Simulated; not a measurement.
# Simulated STM of Pt(533), part 2 of 3

What would an STM show on Pt(533) at several biases?

Plane-wave DFT, r2SCAN, built-in PAW (the session's first sound run).

So far, work function, upper face (eV): step 2 (relaxation) 5.69.

## Step 3: Band densities for the images

This step: plane-wave DFT, r2SCAN, built-in PAW; Tersoff-Hamann images.

In the Tersoff-Hamann model the current follows the density of the states between the Fermi level and the bias, at the tip's place. That density is a faint tail, so the mesh is dense, empty bands are added and converged tightly, and narrow windows give the spectrum.

The input, input.yaml:

```yaml
crystal:
  lattice:
    - [2.77185858, 0.0, 0.0]
    - [-1.38592929, 9.08814613, 0.0]
    - [0.0, 0.0, 22.977943957]
  atoms:
    - { symbol: Pt, position: [0.11627907, 0.23255814, 0.3699199552] }
    - { symbol: Pt, position: [0.488372095, 0.97674419, 0.3959359642] }
    - { symbol: Pt, position: [0.860465115, 0.72093023, 0.4219519731] }
    - { symbol: Pt, position: [0.2359545118, 0.469756038, 0.4361695167] }
    - { symbol: Pt, position: [0.6166070909, 0.2315072871, 0.4756402259] }
    - { symbol: Pt, position: [0.9831346196, 0.9657252766, 0.4994914385] }
    - { symbol: Pt, position: [0.344813541, 0.6926983747, 0.5224202788] }
    - { symbol: Pt, position: [0.7236955834, 0.4517203812, 0.5629260298] }
    - { symbol: Pt, position: [0.1003146698, 0.2034837614, 0.5818711336] }
    - { symbol: Pt, position: [0.476514243, 0.9545361954, 0.6034257877] }
    - { symbol: Pt, position: [0.85139852, 0.7048567312, 0.6229738295] }
kpoints:
  mp_grid: { grid: [22, 8, 1] }
hamiltonian:
  xc: r2scan
scf:
  occupations: { method: fermi_dirac, width: 0.05 }
  convergence: { dr2_threshold: 1.0e-09 }
  n_extra_bands: 23
efield:
  axis: 3
  dipole_correction: true
  ramp_position: 0.97
  ramp_width: 0.06
output:
  band_densities:
    - { e_range: [-0.05, 0] }
    - { e_range: [-0.4, 0] }
    - { e_range: [-1.2, 0] }
    - { e_range: [0, 0.05] }
    - { e_range: [0, 0.4] }
    - { e_range: [0, 1.2] }
    - { e_range: [-2.0, -1.8] }
    - { e_range: [-1.8, -1.6] }
    - { e_range: [-1.6, -1.4] }
    - { e_range: [-1.4, -1.2] }
    - { e_range: [-1.2, -1.0] }
    - { e_range: [-1.0, -0.8] }
    - { e_range: [-0.8, -0.6] }
    - { e_range: [-0.6, -0.4] }
    - { e_range: [-0.4, -0.2] }
    - { e_range: [-0.2, 0.0] }
    - { e_range: [0.0, 0.2] }
    - { e_range: [0.2, 0.4] }
    - { e_range: [0.4, 0.6] }
    - { e_range: [0.6, 0.8] }
    - { e_range: [0.8, 1.0] }
    - { e_range: [1.0, 1.2] }
    - { e_range: [1.2, 1.4] }
    - { e_range: [1.4, 1.6] }
    - { e_range: [1.6, 1.8] }
    - { e_range: [1.8, 2.0] }
  band_residual_tolerance: 0.0001
  dos: { projected: true, e_range: [-5, 4] }
  write_potential: true
  write_density: true
  volumetric_format: npy
```

Started as:

```console
> dft run input.yaml --threads 4 --pin off --max-ram 12288MiB --backend cpu --events-out ev --progress --plain --runs-dir out
```

Numbers of over 12 decimals in the logs are rounded to 6 here.

The log of the run:

```text
[...]
Crystal: 11 atoms, lattice volume = 578.839 Å³
Basis set: ecut = 500 eV, 14591 PW (Γ), exchange–correlation on 96×288×720 points (64 copies of the dense FFT grid, shifted against one another)
Bands: 122, of which v1, the nominal top of the filled ones, is band 99 counted from 1 (98 counted from 0)
Symmetry: 1 space group operations
[...]
k-points: 90 of 176 (time reversal used)
[...]
SCF iter   1: F=—  HF=-137898.918826 eV  |F-HF|=—  |Δ(HF+E_count)|=         —  Δρ=1.08e-2  dr2=6.73e-1  dr2_τ=1.67e-1  ethr=1.77e-3  p=-0.004 e·Å  D=-1.25e-3 V/Å  ΔV_dip=0.03 eV  dr2_dipole=4.65e-3  V_vac-E_F(+/−)=5.75/5.72 eV  ⟨swp⟩=8.2  Hψ=48144  notcnv=0  defer=540
[...]
SCF iter  18: F=-137898.967644 eV  HF=-137898.967644 eV  |F-HF|=3.49e-10  |Δ(HF+E_count)|=  2.62e-10  Δρ=1.34e-7  dr2=4.73e-10  dr2_τ=1.41e-11  ethr=1.00e-12  p=-0.001 e·Å  D=-1.77e-4 V/Å  ΔV_dip=0.00 eV  dr2_dipole=2.71e-12  V_vac-E_F(+/−)=5.71/5.71 eV  ⟨swp⟩=8.1  Hψ=29382  notcnv=0
SCF 1 converged in 18 iterations: F = -137898.967644 eV  dr2 = 4.73e-10
[...]
NSCF: frozen V_eff on 1 k-points
[...]
SCF converged after 18 iterations
[...]
Free energy (F): -137898.967644 eV
[...]
Internal energy: -137898.828973 eV  (E = F + TS)
E sigma→0 (E₀):  -137898.898309 eV
Entropy (-TS):   -0.138670 eV (-12.606 meV/atom)
Fermi energy:    2.481231 eV
Dipole field:    D = -0.000176 V/Å  (p = -0.000563 e·Å, saw-weighted, corrected)
Work function:   Φ+ = 5.7098 eV   Φ− = 5.7058 eV
[...]
--- Band table (eV; the first three rows and the last of 90) ---
  k-point 0: bands = [... 95 lower, 1.8978, 1.9982, 2.0094, 2.0575, 2.2121, 2.5205, 2.6501, 2.6879, ... 19 higher]
  k-point 1: bands = [... 95 lower, 1.9416, 2.0444, 2.0867, 2.1218, 2.3065, 2.5080, 2.6255, 2.6911, ... 19 higher]
  k-point 2: bands = [... 95 lower, 1.8619, 2.1358, 2.1501, 2.3401, 2.4035, 2.4732, 2.5969, 2.6951, ... 19 higher]
  k-point 89: bands = [... 95 lower, 2.7944, 2.8350, 2.9566, 3.1499, 4.1114, 4.7708, 4.8294, 5.0949, ... 19 higher]
--- Band densities, each state counted as filled ---
  window                                       electrons  max residual (eV)  cut levels
  e_range: [-0.05, 0]                           0.806818             2.5e-6           0
  e_range: [-0.4, 0]                            8.465909             2.5e-6           0
  e_range: [-1.2, 0]                           22.681818             2.6e-6           0
  e_range: [0, 0.05]                            0.806818             3.0e-6           0
  e_range: [0, 0.4]                             5.556818             7.4e-6           0
  e_range: [0, 1.2]                             9.443182             2.9e-5           0
  e_range: [-2, -1.8]                           4.079545             2.6e-6           0
  e_range: [-1.8, -1.6]                         4.022727             2.5e-6           0
  e_range: [-1.6, -1.4]                         3.454545             2.4e-6           0
  e_range: [-1.4, -1.2]                         3.272727             2.1e-6           0
  e_range: [-1.2, -1]                           3.352273             2.2e-6           0
  e_range: [-1, -0.8]                           3.772727             2.3e-6           0
  e_range: [-0.8, -0.6]                         3.784091             2.4e-6           0
  e_range: [-0.6, -0.4]                         3.306818             2.6e-6           0
  e_range: [-0.4, -0.2]                         4.556818             2.2e-6           0
  e_range: [-0.2, 0]                            3.909091             2.5e-6           0
  e_range: [0, 0.2]                             3.227273             7.4e-6           0
  e_range: [0.2, 0.4]                           2.329545             6.9e-6           0
  e_range: [0.4, 0.6]                           1.704545             1.1e-5           0
  e_range: [0.6, 0.8]                           0.852273             2.5e-5           0
  e_range: [0.8, 1]                             0.602273             2.9e-5           0
  e_range: [1, 1.2]                             0.727273             1.6e-5           0
  e_range: [1.2, 1.4]                           0.727273             2.3e-5           0
  e_range: [1.4, 1.6]                           0.534091             1.4e-5           0
  e_range: [1.6, 1.8]                           0.704545             1.3e-5           0
  e_range: [1.8, 2]                             0.852273             1.1e-5           0
```

The job ended after 15 min (4 threads of Arm Neoverse V1, shared host; peak memory 8.5 GiB; 61 min of CPU time).

Numbers from this step:

```
energy at zero smearing   : -137898.8983 eV
work function, upper face : 5.710 eV
dipole along the normal   : -5.63e-4 e·Å
decay constant at -0.05 V : 1.294 Å⁻¹
decay constant at -0.4 V  : 1.361 Å⁻¹
decay constant at -1.2 V  : 1.381 Å⁻¹
decay constant at +0.05 V : 1.294 Å⁻¹
decay constant at +0.4 V  : 1.285 Å⁻¹
decay constant at +1.2 V  : 1.217 Å⁻¹
```

Tip height over the top atom over a1 and a2. Constant current at the density 4.717e-07 e/Å^3, sample bias +0.05 V.

Values in Å, 12 rows by 16 columns, each cell a mean:
```
4.00 4.00 4.00 4.00 4.00 3.99 3.99 3.99 3.99 4.00 4.00 4.00 4.00 4.00 4.00 4.00
4.23 4.23 4.23 4.22 4.22 4.22 4.21 4.21 4.22 4.22 4.22 4.23 4.23 4.23 4.23 4.23
4.36 4.35 4.35 4.34 4.34 4.34 4.34 4.34 4.34 4.35 4.35 4.35 4.36 4.36 4.36 4.36
4.35 4.35 4.35 4.34 4.34 4.34 4.34 4.34 4.34 4.35 4.35 4.36 4.36 4.36 4.36 4.36
4.21 4.21 4.20 4.20 4.20 4.20 4.20 4.20 4.20 4.21 4.21 4.22 4.22 4.22 4.22 4.21
3.90 3.90 3.89 3.89 3.89 3.89 3.89 3.90 3.90 3.91 3.91 3.91 3.91 3.91 3.91 3.91
3.42 3.41 3.41 3.41 3.41 3.41 3.41 3.42 3.42 3.43 3.43 3.43 3.43 3.43 3.43 3.42
3.06 3.06 3.06 3.06 3.06 3.06 3.06 3.06 3.06 3.06 3.06 3.06 3.06 3.06 3.06 3.06
3.11 3.12 3.12 3.12 3.12 3.11 3.11 3.11 3.11 3.11 3.11 3.11 3.11 3.11 3.11 3.11
3.22 3.22 3.22 3.23 3.23 3.23 3.23 3.23 3.24 3.24 3.24 3.23 3.23 3.23 3.23 3.22
3.41 3.41 3.41 3.41 3.42 3.43 3.43 3.44 3.44 3.44 3.44 3.43 3.43 3.42 3.41 3.41
3.71 3.71 3.71 3.71 3.71 3.71 3.72 3.72 3.72 3.72 3.72 3.72 3.72 3.71 3.71 3.71
```
Columns: a1 from 0 to 0.958; rows upwards: a2 from 0 to 0.958.

Tip height over the top atom over a1 and a2. Constant current at the density 1.138e-05 e/Å^3, sample bias +1.2 V.

Ten even steps from '_' (3.40 Å) to '@' (4.33 Å):
```
************************************************
################################################
%%%%%%%%%%%%%%%%%%%%%%%%%%%%%%%%%%%%%%%%%%%%%%%%
@@@@@@@@@@@@@@@@@@@@@@@@@@@@@@@@@@@@@@@@@@@@@@@@
@@@@@@@@@@@@@@@@@@@@@@@@@@@@@@@@@@@@@@@@@@@@@@@@
@@@@@@@@@@@@@@@@@@@@@@@@@@@@@@@@@@@@@@@@@@@@@@@@
@@@@@@@@@@@@@@@@@@@@@@@@@@@@@@@@@@@@@@@@@@@@@@@@
@@@@@@@@@@@@@@@@@@@@@@@@@@@@@@@@@@@@@@@@@@@@@@@@
%%%%%%%%%%%%%%%%%%%%%%%%%%%%%%%%%%%%%%%%%%%%%%%%
################################################
************************************************
================================================
------------------------------------------------
................................................
________________________________________________
________________________________________________
________________________________________________
________________________________________________
________________________________________________
................................................
::::::::::::::::::::::::::::::::::::::::::::::::
------------------------------------------------
================================================
++++++++++++++++++++++++++++++++++++++++++++++++
```
Columns: a1 from 0 to 0.958; rows upwards: a2 from 0 to 0.958.

Tip height over the top atom over a1 and a2. Constant current at the density 3.905e-06 e/Å^3, sample bias -0.4 V.

Ten even steps from '_' (3.12 Å) to '@' (4.34 Å):
```
################################################
%%%%%%%%%%%%%%%%%%%%%%%%%%%%%%%%%%%%%%%%%%%%%%%%
%%%%%%%%%%%%%%%%%%%%%%%%%%%%%%%%%%%%%%%%%%%%%%%%
@@@@@@@@@@@@@@@@@@@@@@@@@@@@@@@@@@@@@@@@@@@@@@@@
@@@@@@@@@@@@@@@@@@@@@@@@@@@@@@@@@@@@@@@@@@@@@@@@
@@@@@@@@@@@@@@@@@@@@@@@@@@@@@@@@@@@@@@@@@@@@@@@@
@@@@@@@@@@@@@@@@@@@@@@@@@@@@@@@@@@@@@@@@@@@@@@@@
@@@@@@@@@@@@@@@@@@@@@@@@@@@@@@@@@@@@@@@@@@@@@@@@
@@@@@@%%%%%%%%%%%%%%%%%%%%@@@@@@@@@@@@@@@@@@@@@@
%%%%%%%%%%%%%%##%%%%%%%%%%%%%%%%%%%%%%%%%%%%%%%%
##************************######################
++++++++++++++++++++++++++++++++++++++++++++++++
------------------------------------------------
................................................
________________________________________________
________________________________________________
________________________________________________
......................__________________........
................................................
::::::::::::::::::::::::::::::::::::::::::::::::
------------------------------------------------
================================================
++++++++++++++++++++++++++++++++++++++++++++++++
************************************************
```
Columns: a1 from 0 to 0.958; rows upwards: a2 from 0 to 0.958.

Tip height over the top atom over a1 and a2. Constant current at the density 8.493e-06 e/Å^3, sample bias -1.2 V.

Values in Å, 12 rows by 16 columns, each cell a mean:
```
4.05 4.05 4.05 4.05 4.06 4.06 4.06 4.06 4.06 4.06 4.06 4.06 4.05 4.05 4.05 4.05
4.20 4.20 4.20 4.19 4.19 4.19 4.19 4.19 4.19 4.19 4.19 4.20 4.20 4.20 4.20 4.20
4.30 4.29 4.29 4.29 4.28 4.28 4.28 4.28 4.28 4.29 4.29 4.29 4.30 4.30 4.30 4.30
4.30 4.30 4.29 4.29 4.28 4.28 4.28 4.28 4.29 4.29 4.30 4.30 4.31 4.31 4.31 4.30
4.18 4.18 4.17 4.17 4.17 4.17 4.17 4.17 4.18 4.18 4.19 4.19 4.19 4.20 4.19 4.19
3.93 3.92 3.91 3.91 3.91 3.91 3.92 3.92 3.93 3.93 3.94 3.94 3.94 3.94 3.94 3.93
3.52 3.51 3.51 3.50 3.50 3.51 3.51 3.52 3.53 3.53 3.54 3.54 3.54 3.54 3.53 3.52
3.18 3.18 3.18 3.18 3.18 3.18 3.18 3.18 3.17 3.17 3.17 3.17 3.17 3.18 3.18 3.18
3.25 3.25 3.25 3.25 3.24 3.24 3.23 3.22 3.21 3.21 3.21 3.21 3.21 3.22 3.23 3.24
3.44 3.44 3.44 3.44 3.44 3.44 3.43 3.43 3.43 3.43 3.43 3.43 3.43 3.43 3.44 3.44
3.67 3.67 3.67 3.67 3.67 3.68 3.68 3.68 3.69 3.69 3.68 3.68 3.68 3.67 3.67 3.67
3.88 3.88 3.88 3.88 3.89 3.89 3.90 3.90 3.90 3.90 3.90 3.89 3.89 3.88 3.88 3.88
```
Columns: a1 from 0 to 0.958; rows upwards: a2 from 0 to 0.958.

Density over a1 and a2. Constant height 4 Å over the top atom, sample bias +0.4 V.

Values in units of 1e-6 e/Å³, 12 rows by 16 columns, each cell a mean:
```
3.4 3.4 3.4 3.4 3.4 3.3 3.3 3.3 3.3 3.3 3.4 3.4 3.4 3.4 3.4 3.4
5.3 5.2 5.2 5.1 5.0 5.0 5.0 5.0 5.0 5.0 5.1 5.2 5.2 5.3 5.3 5.3
7.1 7.0 6.8 6.7 6.6 6.5 6.5 6.5 6.6 6.7 6.8 7.0 7.1 7.1 7.2 7.1
7.1 7.0 6.8 6.7 6.6 6.6 6.6 6.6 6.8 6.9 7.0 7.1 7.2 7.2 7.2 7.2
5.0 4.9 4.9 4.8 4.8 4.8 4.8 4.8 4.9 5.0 5.1 5.1 5.1 5.1 5.1 5.1
2.6 2.6 2.6 2.6 2.6 2.6 2.6 2.6 2.6 2.7 2.7 2.7 2.7 2.7 2.7 2.7
1.3 1.3 1.3 1.3 1.3 1.3 1.3 1.3 1.3 1.3 1.3 1.3 1.3 1.3 1.3 1.3
0.8 0.8 0.8 0.8 0.8 0.8 0.8 0.8 0.8 0.8 0.8 0.8 0.8 0.8 0.8 0.8
0.7 0.7 0.7 0.7 0.7 0.7 0.7 0.7 0.7 0.7 0.7 0.7 0.7 0.7 0.7 0.7
0.9 0.9 0.9 0.9 0.9 0.9 0.9 0.9 0.9 0.9 0.9 0.9 0.9 0.9 0.9 0.9
1.3 1.3 1.3 1.3 1.3 1.3 1.3 1.3 1.3 1.3 1.3 1.3 1.3 1.3 1.3 1.3
2.1 2.1 2.1 2.1 2.1 2.1 2.1 2.1 2.1 2.1 2.1 2.1 2.1 2.1 2.1 2.1
```
Columns: a1 from 0 to 0.958; rows upwards: a2 from 0 to 0.958.

The local density of states 4 A over the top atom by energy, zero at the Fermi level; values in e/(Å³ eV):

```
energy (eV)  mean over the cell  over Pt (atom 11)
      -1.90              2.5e-6             4.2e-6
      -1.70              2.6e-6             5.5e-6
      -1.50              3.0e-6             6.8e-6
      -1.30              2.7e-6             5.7e-6
      -1.10              3.3e-6             7.5e-6
      -0.90              5.6e-6             1.3e-5
      -0.70              8.2e-6             1.9e-5
      -0.50              5.8e-6             1.4e-5
      -0.30              8.5e-6             1.9e-5
      -0.10              1.1e-5             3.1e-5
      -0.03              1.5e-5             3.7e-5
       0.03              9.4e-6             2.5e-5
       0.10              5.9e-6             1.5e-5
       0.30              9.5e-6             2.1e-5
       0.50              6.3e-6             1.3e-5
       0.70              8.8e-6             1.7e-5
       0.90              1.3e-5             2.9e-5
       1.10              1.4e-5             2.9e-5
       1.30              1.9e-5             4.3e-5
       1.50              1.6e-5             3.4e-5
       1.70              2.5e-5             5.3e-5
       1.90              4.1e-5             8.0e-5
```

States from -1.2 to 0 eV. The planar mean of the window's density by height over the top atom:

```
height over the top atom (Å)  planar mean of the window's density (e/Å³)
                        1.50                                     0.00747
                        1.75                                     0.00392
                        2.00                                     0.00203
                        2.25                                     0.00104
                        2.50                                      5.3e-4
                        2.75                                      2.7e-4
                        3.00                                      1.3e-4
                        3.25                                      6.8e-5
                        3.50                                      3.4e-5
                        3.75                                      1.7e-5
                        4.00                                      8.5e-6
                        4.25                                      4.3e-6
                        4.50                                      2.1e-6
                        4.75                                      1.1e-6
                        5.00                                      5.4e-7
                        5.25                                      2.7e-7
                        5.50                                      1.4e-7
                        5.75                                      6.9e-8
                        6.00                                      3.5e-8
                        6.25                                      1.8e-8
                        6.50                                      9.1e-9
                        6.75                                      4.6e-9
                        7.00                                      2.4e-9
```

Projected DOS per atom over height of the atomic layer and energy from the Fermi level. Layers: Pt Pt Pt2 Pt Pt Pt Pt2 Pt2 from below.

Ten even steps from '0' (0.15 states/eV) to '9' (2.40 states/eV), each cell a mean:
```
00000000
00000000
00000000
00000000
00000000
00000000
00000000
00000000
22221222
55566645
98678677
86565576
76555566
87645467
98755679
65532355
87666477
77755477
65756575
67757566
44555445
33464643
```
Columns: height of the atomic layer (Å) from 8.5 to 14.1 (not evenly spaced); rows upwards: energy from the Fermi level (eV) from -4.97 to 3.92.

Band density in the ca plane at fractional y = 0.705, with atoms of Pt within 0.2 Å of it.

Ten steps, logarithmic in the rise over the least value, from '0' (0.00 × 1e-2 Å⁻³) to '9' (3.73 × 1e-2 Å⁻³), each cell a mean:
```
00000000000012468899731222127999975310000000
00000000000012468999722333227999875310000000
00000000000001358888525767525888764310000000
00000000000001245555338999842555553210000000
00000000000000122222148999852122333210000000
00000000000000123332148999842233443210000000
00000000000001246666337989733566654210000000
00000000000002368888625666525888864310000000
```
Columns run along c (16.0 Å, from fractional 0.14 to 0.84 of the cell), rows up along a (2.8 Å). Atoms in or near the plane, at fractional coordinates: Pt at (0.42, 0.86), Pt at (0.52, 0.34), Pt at (0.62, 0.85).

Band density in the ca plane at fractional y = 0.705, with atoms of Pt within 0.2 Å of it.

Values in Å⁻³, 5 rows by 16 columns, each cell a mean:
```
0.00 0.00 0.00 0.00 0.00 0.13 0.31 0.16 0.01 0.01 0.21 0.26 0.07 0.00 0.00 0.00
0.00 0.00 0.00 0.00 0.00 0.06 0.17 0.05 0.07 0.06 0.08 0.14 0.04 0.00 0.00 0.00
0.00 0.00 0.00 0.00 0.00 0.01 0.03 0.01 0.21 0.18 0.01 0.03 0.01 0.00 0.00 0.00
0.00 0.00 0.00 0.00 0.00 0.01 0.02 0.01 0.21 0.18 0.01 0.02 0.01 0.00 0.00 0.00
0.00 0.00 0.00 0.00 0.00 0.05 0.15 0.04 0.09 0.08 0.06 0.12 0.03 0.00 0.00 0.00
```
Columns run along c (16.0 Å, from fractional 0.14 to 0.84 of the cell), rows up along a (2.8 Å). Atoms in or near the plane, at fractional coordinates: Pt at (0.42, 0.86), Pt at (0.52, 0.34), Pt at (0.62, 0.85).

Band density in the ca plane at fractional y = 0.705, with atoms of Pt within 0.2 Å of it.

Values in units of 1e-1 Å⁻³, 5 rows by 16 columns, each cell a mean:
```
0.0 0.0 0.0 0.0 0.1 2.1 6.1 2.6 0.2 0.2 4.9 6.6 1.4 0.1 0.0 0.0
0.0 0.0 0.0 0.0 0.1 1.1 3.8 1.1 1.5 1.2 2.1 3.7 0.8 0.0 0.0 0.0
0.0 0.0 0.0 0.0 0.0 0.2 0.7 0.3 4.6 3.6 0.4 0.8 0.3 0.0 0.0 0.0
0.0 0.0 0.0 0.0 0.0 0.2 0.6 0.3 4.7 3.7 0.3 0.6 0.3 0.0 0.0 0.0
0.0 0.0 0.0 0.0 0.1 0.9 3.4 0.9 1.9 1.6 1.6 3.2 0.7 0.0 0.0 0.0
```
Columns run along c (16.0 Å, from fractional 0.14 to 0.84 of the cell), rows up along a (2.8 Å). Atoms in or near the plane, at fractional coordinates: Pt at (0.42, 0.86), Pt at (0.52, 0.34), Pt at (0.62, 0.85).

By hand: a state at energy E under a flat barrier decays with κ = 0.512 √(barrier in eV) Å⁻¹. For the window at +0.05 V the mean barrier is 5.71 − (+0.03) = 5.68 eV, so κ = 1.22 Å⁻¹ for states at the zone centre; the fit gives 1.29 Å⁻¹. It is larger, as for states with momentum along the surface, which decay faster.

Over the biases and setpoints the corrugation runs from 0.93 to 1.4 Å.

[end of part 2 of 3]

[Logs are printed without paths, hosts, clocks, repeated set-up lines and the standing remarks that a program may print on its own settings, such as how far it seeks lower states.]

[Hosts, paths, dates, database ids (printed as entryN), source tags and the programs' standing remarks are cut or masked in the printed files.]
